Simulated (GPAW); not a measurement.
# Screening of a field by 1T-NbTe2 monolayer, part 2 of 2

Wanted: the out-of-plane polarisability of 1T-NbTe2 monolayer.

GPAW 26.7.0; GPAW, PAW setups; layer in a repeated cell with vacuum, relaxation of atoms and in-plane cell (the session's first sound run).

So far. Step 5 (In a field): The dipole is now -0.0406 e Å, against -6.6e-4 in the run without a field.

### Step 7. In a field (continued)

Table of electrostatic potential energy of an electron (without an applied field's), less the Fermi level, planar mean by z:

z (Å), electrostatic potential energy of an electron (without an applied field's), less the Fermi level, planar mean (eV) and a bar from the least value:
```
      0.0        4.6 ##############################
      0.5        4.8 ##############################
      1.0        4.8 ##############################
      1.5        4.8 ##############################
      2.0        4.8 ##############################
      2.5        4.8 ##############################
      3.0        4.8 ##############################
      3.5        4.8 ##############################
      4.0        4.7 ##############################
      4.5        4.7 ##############################
      5.0        4.5 ##############################
      5.5        3.8 #############################
      6.0        1.0 #########################
      6.5       -8.3 ##############
      7.0      -19.0 
      7.5       -9.3 ############
      8.0       -3.9 ###################
      8.5      -11.7 #########
      9.0      -15.7 ####
      9.5       -6.1 ################
     10.0       -5.3 #################
     10.5      -16.6 ###
     11.0      -14.8 #####
     11.5       -2.1 #####################
     12.0        2.7 ###########################
     12.5        4.0 #############################
     13.0        4.3 #############################
     13.5        4.4 ##############################
     14.0        4.4 ##############################
     14.5        4.4 ##############################
     15.0        4.4 ##############################
     15.5        4.4 ##############################
     16.0        4.4 ##############################
     16.5        4.4 ##############################
     17.0        4.4 ##############################
     17.5        4.5 ##############################
```

### Step 8. In a field

File run.py:

```python
import json
import numpy as np
from ase import Atoms
from gpaw import GPAW, PW
from gpaw.external import ConstantElectricField

slab = Atoms(
    ['Te', 'Nb', 'Te'],
    positions=[
        [1.82342, 1.05275, 7.00000],
        [0.00000, -0.00000, 8.85944],
        [0.00000, 2.10551, 10.71889]],
    cell=[[3.64684, 0.0, 0.0], [-1.82342, 3.15826, 0.0], [0.0, 0.0, 17.7189]],
    pbc=[True, True, False])

slab.calc = GPAW(mode=PW(400), xc='PBE', kpts={'size': (9, 9, 1), 'gamma': True},
                 occupations={'name': 'fermi-dirac', 'width': 0.05}, nbands='160%',
                 convergence={'density': 1e-05}, maxiter=200,
                 poissonsolver={'dipolelayer': 'xy'},
                 external=ConstantElectricField(0.1, [0, 0, 1]),
                 symmetry={'tolerance': 1e-3}, txt='slab.txt')
result = {}
energy = slab.get_potential_energy()
fermi = slab.calc.get_fermi_level()
v = slab.calc.get_electrostatic_potential().mean((0, 1)) - fermi
n = slab.calc.get_pseudo_density().mean((0, 1))
L = slab.cell[2, 2]
z = np.arange(len(v)) * L / len(v)
low, high = slab.positions[:, 2].min(), slab.positions[:, 2].max()
below, above = np.interp([low - 4.8, high + 4.8], z, v)
slopes = [np.interp(x, z, np.gradient(v, z)) for x in (low - 4.8, high + 4.8)]
eps = np.array([[slab.calc.get_eigenvalues(k, s) for k in range(len(slab.calc.get_ibz_k_points()))]
                for s in range(slab.calc.get_number_of_spins())]) - fermi
top, bottom = eps[eps < 0].max(), eps[eps > 0].min()
dipole = slab.get_dipole_moment()[2]
print(f'energy {energy:.4f} eV, Fermi level {fermi:.4f} eV, dipole {dipole:.5f} e A')
print(f'potential 4.8 A off the faces, from the Fermi level: lower {below:.4f} eV, upper {above:.4f} eV')
print(f'slope of the potential there: lower {slopes[0]:.5f}, upper {slopes[1]:.5f} eV/A')
print(f'nearest levels on the mesh: {top:.4f} and {bottom:.4f} eV')
print('magnetic moment', round(slab.get_magnetic_moment(), 3))
result.update(energy=energy, fermi=fermi, dipole=dipole, below=below, above=above, slopes=slopes, edges=[top, bottom],
              z=z.tolist(), v=v.tolist(), n=n.tolist(), positions=slab.positions.tolist(),
              forces=slab.get_forces(apply_constraint=False).tolist(), moments=slab.get_magnetic_moments().tolist())
json.dump(result, open('result.json', 'w'))
```

Started as:

```
OMP_NUM_THREADS=1 OPENBLAS_NUM_THREADS=1 python run.py
```

The job ended after 46 s (1 thread of Intel Xeon Platinum 8375C at 2.90GHz (Ice Lake), shared host; peak memory 0.25 GiB).

The dipole is now 0.0406 e Å, against -6.6e-4 in the run without a field.

### Step 9. In a field

run.py, as its differences from that of step 8:

```diff
@@ -19,3 +19,3 @@
                  poissonsolver={'dipolelayer': 'xy'},
-                 external=ConstantElectricField(0.1, [0, 0, 1]),
+                 external=ConstantElectricField(0.2, [0, 0, 1]),
                  symmetry={'tolerance': 1e-3}, txt='slab.txt')
```

Elapsed: 48 s, on 1 thread; peak memory 0.25 GiB.

The dipole is now 0.0812 e Å, against -6.6e-4 in the run without a field.

### Step 10. Field on

run.py, as its differences from that of step 9:

```diff
@@ -19,3 +19,3 @@
                  poissonsolver={'dipolelayer': 'xy'},
-                 external=ConstantElectricField(0.2, [0, 0, 1]),
+                 external=ConstantElectricField(0.3, [0, 0, 1]),
                  symmetry={'tolerance': 1e-3}, txt='slab.txt')
```

Wall time 46 s (1 thread); peak memory 0.25 GiB.

Table of electrostatic potential energy of an electron (without an applied field's), less the Fermi level, planar mean by z:

| z (Å) | electrostatic potential energy of an electron (without an applied field's), less the Fermi level, planar mean (eV) |
| --- | --- |
| 0.0 | 4.61 |
| 0.5 | 5.57 |
| 1.0 | 5.57 |
| 1.5 | 5.57 |
| 2.0 | 5.57 |
| 2.5 | 5.57 |
| 3.0 | 5.57 |
| 3.5 | 5.56 |
| 4.0 | 5.55 |
| 4.5 | 5.50 |
| 5.0 | 5.30 |
| 5.5 | 4.55 |
| 6.0 | 1.70 |
| 6.5 | -7.69 |
| 7.0 | -18.6 |
| 7.5 | -8.93 |
| 8.0 | -3.73 |
| 8.5 | -11.6 |
| 9.0 | -15.8 |
| 9.5 | -6.22 |
| 10.0 | -5.59 |
| 10.5 | -17.0 |
| 11.0 | -15.3 |
| 11.5 | -2.74 |
| 12.0 | 2.03 |
| 12.5 | 3.27 |
| 13.0 | 3.56 |
| 13.5 | 3.63 |
| 14.0 | 3.65 |
| 14.5 | 3.65 |
| 15.0 | 3.66 |
| 15.5 | 3.65 |
| 16.0 | 3.66 |
| 16.5 | 3.66 |
| 17.0 | 3.65 |
| 17.5 | 4.03 |

The dipole is now 0.122 e Å, against -6.6e-4 in the run without a field.

### Step 11. The series

The members are put on one axis.

This step: induced dipole against applied field (GPAW 26.7.0).

Table of dipole along the normal by field:

| field (V/Å) | dipole along the normal (e·Å) |
| --- | --- |
| -0.200 | -0.0812 |
| -0.100 | -0.0406 |
| -0.050 | -0.0203 |
| 0.000 | -6.6e-4 |
| 0.050 | 0.0203 |
| 0.100 | 0.0406 |
| 0.200 | 0.0812 |
| 0.300 | 0.122 |

### Step 12. What came out

- work function, both faces: 4.61 eV
- dipole along the normal: -6.6e-4 e Å, near the numerical noise
- induced dipole per field: 0.406 e Å per V/Å
- out-of-plane polarisability per area, α/(ε0 A): 6.38 Å

The field induces 0.406 e Å per V/Å, a polarisable thickness α/(ε0 A) of 6.38 Å beside 3.72 Å between the outermost nuclei. A perfect conductor would give the distance between its two image planes; a dielectric of thickness t gives t(1 - 1/ε). The induced dipole is linear in the field over this range. The starting lattice was a guess from atomic radii; the relaxation moved it by -11 %. The small printed dipole stands for a step of 10 meV from the lower to the upper face, and the probes find 2.5 meV; values this small are near the numerical noise of both. The cell holds an odd number of electrons, so without spin polarisation it must come out metallic and without a moment, whatever its true state. The layer's cell and atoms come from the relaxation; spin-orbit coupling and temperature are left out.

[Logs are printed without paths, hosts, clocks, repeated set-up lines and the standing remarks that a program may print on its own settings, such as how far it seeks lower states.]

[Hosts, paths, dates, database ids (printed as entryN), source tags and the programs' standing remarks are cut or masked in the printed files.]
